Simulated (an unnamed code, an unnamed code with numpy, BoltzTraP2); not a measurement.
**Carriers in Rb3TeF (invented, antiperovskite type)**

Aim: where do the bands of Rb3TeF (invented, antiperovskite type) have their extrema, how heavy are electrons and holes, and what Seebeck coefficient follows?

Method: DFT PBEsol, scalar-relativistic, plane waves, PAW, in the unnamed code.

Report form: the programs' logs are mostly left out.

### 1. Starting point

It takes space group Pm-3m (No. 221, cubic). The conventional cell has a = 7.460 Å, b = 7.460 Å, c = 7.460 Å, α = 90.00°, β = 90.00°, γ = 90.00°. Te has 6 Rb at 3.73 Å nearest. Nearest to Rb lie 2 Te at 3.73 Å. Farther neighbours and most contacts between anions are not listed.

### 2. A first look on a coarse mesh

A cheap first run: it tells metal from semiconductor and sets the mesh and the occupations of what follows.

Contents of input.yaml:

```yaml
crystal:
  lattice:
    - [7.46, 0.0, 0.0]
    - [0.0, 7.46, 0.0]
    - [0.0, 0.0, 7.46]
  atoms:
    - { symbol: F, position: [0.0, 0.0, 0.0] }
    - { symbol: Te, position: [0.5, 0.5, 0.5] }
    - { symbol: Rb, position: [0.5, 0.5, 0.0] }
    - { symbol: Rb, position: [0.5, 0.0, 0.5] }
    - { symbol: Rb, position: [0.0, 0.5, 0.5] }
kpoints:
  mp_grid: { grid: [4, 4, 4] }
hamiltonian:
  xc: pbesol
scf:
  occupations: { method: gaussian, width: 0.1 }
output:
  forces: true
  stress: true
  eigenvalues: true
```

The run is started by

```
$ dft run input.yaml --threads 4 --pin off --max-ram 9216MiB --backend cpu --events-out ev --progress --plain --runs-dir out
```

It took 1.2 s on 4 threads of AMD EPYC 9R45, shared host; peak memory 0.77 GiB.

Numbers from this step:

| Item | Value |
| --- | --- |
| free energy | -17355.2003 eV |
| pressure | -1.196 GPa |
| energy per atom | -3471.0401 eV |
| volume per atom | 83.03 Å³ |
| VBM k | 0, 0, 0 |
| CBM k | 0, 0, 0 |
| gap on the ground-state mesh | 1.312 eV |
| direct gap on the ground-state mesh | 1.312 eV |

The cell starts stretched (-1.2 GPa), and the mesh shows a gap of 1.31 eV.

### 3. Relaxing the structure

Band edges move by tens of meV for each per cent of volume, so cell and ions are relaxed before anything is read from the bands.

input.yaml, the sections that differ from step 2:

```yaml
scf:
  occupations: { method: gaussian, width: 0.02 }
output:
  forces: true
  stress: true
  eigenvalues: true
  write_density: true
  write_potential: true
  elf: true
  volumetric_format: npy
relax:
  adjacent_minimum: "off"
  f_tol: 0.005
  max_steps: 80
  cell: { stress_tol: 0.05 }
# crystal, kpoints, hamiltonian: as in step 2
```

Wall time 8.2 s (4 threads); peak memory 0.83 GiB.

Step by step:

```csv
step,energy less that of the first step (eV),largest force component (eV/Å),pressure (GPa),volume (Å³)
1,0.0000,0.0000,-1.20,415.16
2,-0.1543,0.0000,-1.07,394.07
3,-0.4494,0.0000,-0.45,338.29
4,-0.4830,0.0000,0.26,306.77
5,-0.4875,0.0000,-0.03,317.59
6*,-0.4813,0.0000,-0.07,317.59
7,-0.4827,0.0000,0.00,314.79
8*,-0.4820,0.0000,0.00,314.79
```

Relaxation steps marked * repeat the geometry before them on a plane-wave basis chosen anew for their cell, so energy and pressure can jump there.

The run keeps the 48 symmetry operations that it works with, so distortions that break them were not tested.

```csv
"conventional cell, symmetrised",before,after,change
a (Å),7.460,6.803,-8.8 %
b (Å),7.460,6.803,-8.8 %
c (Å),7.460,6.803,-8.8 %
volume (Å³/atom),83.03,62.96,-24.2 %
```

The relaxed structure:

```xyz
5
Lattice="6.8026 0.0000 0.0000 0.0000 6.8026 0.0000 0.0000 0.0000 6.8026" Properties=species:S:1:pos:R:3 pbc="T T T"
F     0.0000    0.0000    0.0000
Te    3.4013    3.4013    3.4013
Rb    3.4013    3.4013    0.0000
Rb    3.4013    0.0000    3.4013
Rb    0.0000    3.4013    3.4013
```

Numbers from this step:

```yaml
free_energy: -17355.6823 eV
pressure: -0.003376 GPa
energy_per_atom: -3471.1365 eV
volume_per_atom: 62.96 Å³
gap_on_the_ground_state_mesh: 1.784 eV
direct_gap_on_the_ground_state_mesh: 1.784 eV
```

ELF in the ac plane at fractional y = 0.500, with atoms of Te and Rb within 0.2 Å of it. It is the smooth field of the valence electrons, not physical close to the nuclei.

Values, 10 rows by 16 columns, each cell a mean:
```
0.00 0.00 0.00 0.01 0.18 0.63 0.84 0.71 0.61 0.83 0.77 0.38 0.06 0.00 0.00 0.00
0.00 0.00 0.00 0.01 0.03 0.13 0.33 0.49 0.52 0.42 0.21 0.06 0.02 0.01 0.00 0.00
0.29 0.17 0.04 0.06 0.28 0.40 0.41 0.40 0.40 0.40 0.41 0.36 0.14 0.03 0.09 0.25
0.83 0.74 0.36 0.09 0.43 0.73 0.66 0.55 0.52 0.61 0.72 0.63 0.18 0.17 0.61 0.81
0.38 0.79 0.71 0.17 0.42 0.66 0.42 0.12 0.08 0.26 0.57 0.63 0.18 0.44 0.84 0.57
0.59 0.83 0.65 0.15 0.43 0.68 0.48 0.21 0.16 0.35 0.60 0.64 0.17 0.38 0.83 0.71
0.74 0.60 0.23 0.07 0.42 0.71 0.70 0.63 0.61 0.66 0.72 0.61 0.18 0.10 0.44 0.70
0.14 0.07 0.02 0.05 0.17 0.23 0.23 0.24 0.24 0.23 0.23 0.21 0.10 0.02 0.03 0.11
0.00 0.00 0.00 0.01 0.04 0.25 0.54 0.70 0.72 0.64 0.39 0.11 0.02 0.01 0.00 0.00
0.00 0.00 0.00 0.02 0.24 0.71 0.86 0.57 0.39 0.78 0.82 0.46 0.08 0.00 0.00 0.00
```
Columns run along a (6.8 Å), rows up along c (6.8 Å). Atoms in or near the plane, at fractional coordinates: Te at (0.50, 0.50), Rb at (0.50, 0.00), Rb at (0.00, 0.50).

Valence density in the ac plane at fractional y = 0.500, with atoms of Te and Rb within 0.2 Å of it. It is the smooth field of the valence electrons, not physical close to the nuclei.

Ten steps, logarithmic in the rise over the least value, from '_' (0 e/Å³) to '@' (14 e/Å³), each cell a mean:
```
____________::==++++++++--..__________
____________..--==++++==::____________
______________..::----::..____________
________________........______________
______________..........______________
::....______....::::::::..________....
==--::..__....::--====--::..____..--==
++++==::....::==**%%##++--::....--==++
++++==::....::++%%@@@@##--::....--++++
++++==::....::==##@@@@**--::....--++++
++==--..__..::--++****==::......::==++
--::..______..::------::....____..::--
..____________....::::....__________..
________________........______________
______________....::::..______________
____________..::--====--..____________
____________..==++++++++--..__________
____________::==++++++++--..__________
```
Columns run along a (6.8 Å), rows up along c (6.8 Å). Atoms in or near the plane, at fractional coordinates: Te at (0.50, 0.50), Rb at (0.50, 0.00), Rb at (0.00, 0.50).

Electrostatic potential energy in the ac plane at fractional y = 0.500, with atoms of Te and Rb within 0.2 Å of it. With pseudopotentials it is smooth inside the atoms' cores, unlike the true potential.

Ten even steps from '_' (-93 eV) to '@' (5 eV), each cell a mean:
```
@@@@@@@@@@@@@@##::____==%%@@@@@@@@@@@@
@@@@@@@@@@@@@@%%**==++##@@@@@@@@@@@@@@
@@@@@@@@@@@@@@@@@@%%%%@@@@@@@@@@@@@@@@
@@@@@@@@@@@@@@@@@@@@@@@@@@@@@@@@@@@@@@
@@@@@@@@@@@@@@@@@@@@@@@@@@@@@@@@@@@@@@
@@@@@@@@@@@@@@@@@@@@@@@@@@@@@@@@@@@@@@
##%%@@@@@@@@@@@@%%%%%%%%@@@@@@@@@@%%##
..==##@@@@@@@@%%%%@@@@%%%%@@@@@@%%**::
__..**@@@@@@@@%%@@@@@@@@%%@@@@@@%%==__
__::##@@@@@@@@%%@@@@@@%%%%@@@@@@%%++__
==**%%@@@@@@@@%%%%%%%%%%@@@@@@@@@@##++
%%%%@@@@@@@@@@@@%%%%%%@@@@@@@@@@@@@@%%
@@@@@@@@@@@@@@@@@@@@@@@@@@@@@@@@@@@@@@
@@@@@@@@@@@@@@@@@@@@@@@@@@@@@@@@@@@@@@
@@@@@@@@@@@@@@@@@@@@@@@@@@@@@@@@@@@@@@
@@@@@@@@@@@@@@@@%%####%%@@@@@@@@@@@@@@
@@@@@@@@@@@@@@%%==..::**%%@@@@@@@@@@@@
@@@@@@@@@@@@@@**______--%%@@@@@@@@@@@@
```
Columns run along a (6.8 Å; values clipped at the 3rd and 97th percentile), rows up along c (6.8 Å). Atoms in or near the plane, at fractional coordinates: Te at (0.50, 0.50), Rb at (0.50, 0.00), Rb at (0.00, 0.50).

### 4. Relaxing the structure

This relaxation starts from the cell in which the run before ended, with a plane-wave basis chosen for that cell.

Edit input.yaml of step 3 so:

```diff
@@ -2,5 +2,5 @@
   lattice:
-    - [7.46, 0.0, 0.0]
-    - [0.0, 7.46, 0.0]
-    - [0.0, 0.0, 7.46]
+    - [6.8025882654, 0.0, 0.0]
+    - [0.0, 6.8025882654, 0.0]
+    - [0.0, 0.0, 6.8025882654]
   atoms:
```

Wall time 1.8 s (4 threads); peak memory 0.71 GiB.

Little changed from the start: no atom moved by 0.005 Å and no cell edge by 0.1 %.

This step gave:

- pressure: -0.003384 GPa

### 5. Tight relaxation

The runs that follow take small differences, which need a base closer to rest than an ordinary relaxation gives.

input.yaml, the sections that differ from step 4:

```yaml
scf:
  occupations: { method: fixed }
output:
  forces: true
  stress: true
  eigenvalues: true
relax:
  adjacent_minimum: "off"
  f_tol: 0.001
  max_steps: 60
  cell: { stress_tol: 0.01 }
# crystal, kpoints, hamiltonian: as in step 4
```

Run time: 1.6 s. Hardware: 4 threads; peak memory 0.71 GiB.

Little changed from the start: no atom moved by 0.005 Å and no cell edge by 0.1 %.

Numbers from this step:

```
pressure : -0.003382 GPa
```

### 6. Band mesh and path

Transport needs the bands over the whole zone. They are solved at fixed density on 8×8×8 points, with empty bands.

input.yaml, the sections that differ from step 5:

```yaml
kpoints:
  mp_grid: { grid: [4, 4, 4] }
  band_path:
    path:
      - [[0.0, 0.0, 0.0], [0.0, 0.5, 0.0], [0.5, 0.5, 0.0], [0.0, 0.0, 0.0], [0.5, 0.5, 0.5], [0.0, 0.5, 0.0]]
      - [[0.5, 0.5, 0.5], [0.5, 0.5, 0.0]]
    npoints: 8
scf:
  occupations: { method: gaussian, width: 0.01 }
  n_extra_bands: 11
output:
  eigenvalues: true
  boltztrap: { nscf_kmesh: [8, 8, 8] }
checkpoint:
  read: start.run
  write: ck
  compress: false
  write_wavefunctions: false
  write_every: 100000
# crystal, hamiltonian: as in step 5
# relax: removed
```

The job ended after 3.2 s (4 threads; peak memory 0.71 GiB; 12 s of CPU time).

This step gave:

- free energy: -17355.6827 eV
- gap on the ground-state mesh: 1.783 eV
- direct gap on the ground-state mesh: 1.783 eV

The electronic bands at the labelled points (eV, zero at the Fermi level of the run; v1 is the highest filled band, c1 the lowest empty one):

```csv
point,v4,v3,v2,v1,c1,c2,c3,c4
Γ,-1.02,-0.89,-0.89,-0.89,0.89,2.94,2.94,3.13
halfway,-1.02,-0.99,-0.93,-0.93,1.24,2.82,3.19,3.21
X,-1.00,-1.00,-0.98,-0.98,1.81,2.25,3.27,3.40
halfway,-1.04,-0.99,-0.98,-0.98,2.15,2.40,3.25,3.44
M,-1.07,-0.98,-0.98,-0.98,2.72,2.92,2.92,2.93
halfway,-1.02,-0.99,-0.97,-0.96,1.56,2.99,3.02,3.33
Γ,-1.02,-0.89,-0.89,-0.89,0.89,2.94,2.94,3.13
halfway,-1.43,-0.98,-0.98,-0.98,1.86,3.13,3.13,3.25
R,-1.82,-0.99,-0.99,-0.99,3.23,3.30,3.30,3.30
halfway,-1.45,-0.98,-0.98,-0.98,2.49,2.54,3.32,3.48
X,-1.00,-1.00,-0.98,-0.98,1.81,2.25,3.27,3.40
jump to R,-1.82,-0.99,-0.99,-0.99,3.23,3.30,3.30,3.30
halfway,-1.47,-0.99,-0.99,-0.98,2.86,3.05,3.05,3.33
M,-1.07,-0.98,-0.98,-0.98,2.72,2.92,2.92,2.93
```

The path shows a direct gap of 1.78 eV (valence top at Γ, conduction bottom at Γ).

### 7. Curvature at the band edges

Central differences along 13 directions give the curvature at each extremum. Two step lengths are used, which the caption names.

input.yaml, the sections that differ from step 6:

```yaml
kpoints:
  mp_grid: { grid: [4, 4, 4] }
output:
  eigenvalues: true
  eigenstates:
    kpoints:
      - [0.0, 0.0, 0.0]
      - [0.008661324, 0.0, 0.0]
      - [0.0, 0.008661324, 0.0]
      - [0.0, 0.0, 0.008661324]
      - [0.006124481, 0.006124481, 0.0]
      - [0.006124481, -0.006124481, 0.0]
      - [0.006124481, 0.0, 0.006124481]
      - [0.006124481, 0.0, -0.006124481]
      [... 98 more points cut here ...]
# crystal, hamiltonian, scf, checkpoint: as in step 6
```

The job ended after 5.5 s (4 threads; peak memory 0.94 GiB).

This step gave:

- gap: 1.783 eV
- least direct gap at the extrema: 1.783 eV

Principal masses from central differences at 0.008 and 0.03 1/Å; none where several bands meet, where no mass tensor could be fitted or where the gap at the point is too small for a parabola. Band extrema:

```csv
band,point,k1,k2,k3,valleys in the zone,degeneracy,E - E_VBM (eV),direct gap there (eV),m1 (m_e),m2 (m_e),m3 (m_e),DOS mass of one valley (m_e),conductivity mass (m_e),non-parabolicity (1/eV)
conduction,Γ,0,0,0,1,1,1.783,1.783,0.48,0.48,0.48,0.48,0.48,-
valence,Γ,0,0,0,1,3,0,1.783,-,-,-,-,-,-
```

Cartesian directions of the cell. Directional masses, by row:

```csv
band,point,branch from the edge,offset from the edge (eV),m along 100 (m_e),m along 010 (m_e),m along 001 (m_e),m along 110 (m_e),m along 101 (m_e),m along 011 (m_e),m along 111 (m_e)
conduction,Γ,1,0,0.48,0.48,0.48,0.48,0.48,0.48,0.48
valence,Γ,1,0,4.48,4.48,4.48,4.46,4.46,4.46,1.5
valence,Γ,2,0,4.48,4.48,4.48,1.14,1.14,1.14,1.5
valence,Γ,3,0,0.465,0.465,0.465,0.692,0.692,0.692,0.813
```

Band alignment, in eV, zero at the valence-band maximum:

```csv
,energy (eV)
conduction Γ,1.78
valence Γ,0.00
valence Γ,0.00
valence Γ,0.00
```

The refined gap is 1.783 eV, within a few meV of the value on the ground-state mesh. The valence top is threefold here, which spin–orbit coupling would split.

### 8. Boltzmann transport at constant relaxation time

Boltzmann transport with one relaxation time: doping only moves the chemical potential, and τ drops out of the Seebeck and Hall coefficients.

This step: DFT PBEsol, scalar-relativistic, plane waves, PAW (unnamed code with numpy post-processing).

Numbers from this step:

```yaml
hole_density_of_states_mass_at_300_k: 11.2 m_e, all valleys
electron_density_of_states_mass_at_300_k: 0.523 m_e, all valleys; rough where light
gap_used: 1.783 eV
```

Rigid bands, constant relaxation time; rows that the mesh does not resolve are left out; x, y and z agree. Transport, by row, the first 40 of 48 rows:

```csv
T (K),"doping (cm^-3, + holes)",mu - E_VBM (eV),S x (uV/K),sigma/tau x (1/(Ω m s)),kappa_e/tau x (W/(m K s)),S² sigma/tau x (W/(m K² s)),"R_H, B along z (cm³/C)",Lorenz number (1e-8 V²/K²),conductivity mass (m_e),minority/majority carriers,mean S with tau ~ 1/DOS (uV/K)
300,-1.00e21,2.38,-18.7,3.92e19,2.84e14,1.37e10,-0.00616,2.42,0.72,9.90e-41,-8.5
300,-3.00e20,2.081,-34.7,1.39e19,9.95e13,1.67e10,-0.0206,2.39,0.61,3.50e-35,-15.2
300,-1.00e20,1.93,-68.1,5.21e18,3.50e13,2.41e10,-0.0624,2.23,0.541,3.50e-32,-41.9
300,-3.00e19,1.841,-133.8,1.62e18,9.87e12,2.91e10,-0.208,2.03,0.52,3.70e-30,-99
300,-1.00e19,1.794,-215.2,5.44e17,3.10e12,2.52e10,-0.626,1.9,0.518,6.80e-29,-174.6
300,-3.00e18,1.756,-313.8,1.63e17,9.03e11,1.61e10,-2.09,1.84,0.518,9.80e-28,-270.6
300,-1.00e18,1.726,-407,5.44e16,2.98e11,9.01e9,-6.27,1.83,0.518,9.50e-27,-362.9
300,-1.00e17,1.666,-604.7,5.44e15,2.97e10,1.99e9,-62.7,1.82,0.518,9.90e-25,-560.2
300,1.00e17,0.2366,972.1,2.59e14,1.73e9,2.44e8,192,2.23,10.9,9.90e-25,909.1
300,1.00e18,0.1771,773.7,2.59e15,1.73e10,1.55e9,19.2,2.23,10.9,9.90e-27,710.7
300,3.00e18,0.1487,679.1,7.75e15,5.20e10,3.58e9,6.4,2.24,10.9,1.10e-27,616.1
300,1.00e19,0.1175,575.6,2.58e16,1.73e11,8.54e9,1.92,2.24,10.9,9.90e-29,512.6
300,3.00e19,0.0891,481.5,7.68e16,5.19e11,1.78e10,0.642,2.25,11,1.10e-29,418.5
300,1.00e20,0.0577,379.9,2.50e17,1.72e12,3.61e10,0.194,2.29,11.3,9.70e-31,316.8
300,3.00e20,0.0285,291.2,7.05e17,5.07e12,5.98e10,0.066,2.4,12,1.10e-31,228.1
300,1.00e21,-0.005,206.7,1.95e18,1.60e13,8.33e10,0.0208,2.74,14.5,8.60e-33,145.6
600,-1.00e21,2.375,-36.9,3.89e19,5.52e14,5.30e10,-0.00616,2.36,0.725,4.60e-20,-16.1
600,-3.00e20,2.072,-69.4,1.37e19,1.87e14,6.59e10,-0.0207,2.28,0.619,5.40e-17,-35.5
600,-1.00e20,1.914,-124.2,5.03e18,6.20e13,7.76e10,-0.0625,2.05,0.56,3.40e-15,-83.7
600,-3.00e19,1.809,-209.8,1.57e18,1.78e13,6.89e10,-0.209,1.9,0.54,8.70e-14,-165
600,-1.00e19,1.739,-298.9,5.27e17,5.80e12,4.70e10,-0.626,1.84,0.535,1.00e-12,-252
600,-3.00e18,1.672,-400.6,1.58e17,1.72e12,2.54e10,-2.09,1.81,0.533,1.20e-11,-353
600,-1.00e18,1.614,-494.7,5.29e16,5.73e11,1.29e10,-6.26,1.81,0.533,1.10e-10,-446.8
600,-1.00e17,1.494,-692.9,5.29e15,5.72e10,2.54e9,-62.6,1.8,0.533,1.10e-8,-644.9
600,1.00e17,0.5489,1161,1.74e14,2.38e9,2.35e8,114,2.28,16.2,1.10e-8,1164
600,1.00e18,0.4298,962.4,1.74e15,2.38e10,1.61e9,11.4,2.28,16.2,1.10e-10,965.2
600,3.00e18,0.373,867.8,5.22e15,7.13e10,3.93e9,3.81,2.28,16.2,1.30e-11,870.6
600,1.00e19,0.3108,764.1,1.74e16,2.38e11,1.02e10,1.14,2.27,16.2,1.10e-12,766.9
600,3.00e19,0.2539,669.5,5.22e16,7.12e11,2.34e10,0.38,2.27,16.2,1.30e-13,672.6
600,1.00e20,0.1914,566.4,1.74e17,2.36e12,5.57e10,0.113,2.27,16.2,1.10e-14,570
600,3.00e20,0.1341,473.3,5.18e17,7.02e12,1.16e11,0.037,2.26,16.3,1.30e-15,478.6
600,1.00e21,0.0697,374.6,1.70e18,2.26e13,2.39e11,0.0103,2.21,16.6,1.10e-16,385.4
900,-1.00e21,2.367,-53.9,3.84e19,7.83e14,1.12e11,-0.00615,2.26,0.733,4.00e-13,-24
900,-3.00e20,2.056,-101.5,1.34e19,2.61e14,1.38e11,-0.0207,2.17,0.632,7.30e-11,-57.9
900,-1.00e20,1.886,-168.2,4.84e18,8.63e13,1.37e11,-0.0626,1.98,0.583,1.90e-9,-119.6
900,-3.00e19,1.759,-260.5,1.50e18,2.53e13,1.02e11,-0.209,1.88,0.564,3.40e-8,-209.6
900,-1.00e19,1.663,-351.8,5.04e17,8.34e12,6.23e10,-0.627,1.84,0.559,3.50e-7,-299.9
900,-3.00e18,1.566,-454.3,1.52e17,2.49e12,3.13e10,-2.09,1.83,0.558,4.00e-6,-402.1
900,-1.00e18,1.48,-548.6,5.06e16,8.30e11,1.52e10,-6.27,1.82,0.557,3.70e-5,-496.4
900,-1.00e17,1.301,-746.2,5.08e15,8.73e10,2.83e9,-62.5,1.91,0.557,0.0037,-694.3
```

Mean of the diagonal. Seebeck coefficient against p-type doping:

```csv
p-type doping (cm^-3),300 K (μV/K),600 K (μV/K),900 K (μV/K)
1.0e17,972,1161,997
1.0e18,774,962,995
3.0e18,679,868,902
1.0e19,576,764,798
3.0e19,482,670,704
1.0e20,380,566,600
3.0e20,291,473,506
1.0e21,207,375,402
```

The density of states has structure finer than the step of the table below, so its rows give means over 0.2 eV, whole bins alone (the curve runs from -1.5 to 3.28 eV). Peaks (eV: height): -0.08: 134.

Density of states against energy, zero at the valence-band maximum; means over each step:

```csv
energy (eV),density of states (states/eV/cell)
-1.2,0
-1.0,0.795
-0.8,9.73
-0.6,5.49
-0.4,5.06
-0.2,15.7
0.0,23.2
0.2,0
0.4,0
0.6,0
0.8,0
1.0,0
1.2,0
1.4,0
1.6,0
1.8,0.105
2.0,0.413
2.2,0.692
2.4,0.968
2.6,1.28
2.8,1.55
3.0,1.35
```

Settings: bands on 8×8×8 points, 274 star functions (5 a point), sums on 55×55×55; no shift of the gap.

The thermal density-of-states mass of electrons, 0.52 mₑ, agrees with 0.48 mₑ from the curvature and the valley count.

(Part 1 of 2 ends here.)

[Launcher and loader lines and one remark on files are left out of these logs.]

[Logs are printed without paths, hosts, clocks, repeated set-up lines and the standing remarks that a program may print on its own settings, such as how far it seeks lower states.]

[Hosts, paths, dates, database ids (printed as entryN), source tags and the programs' standing remarks are cut or masked in the printed files.]
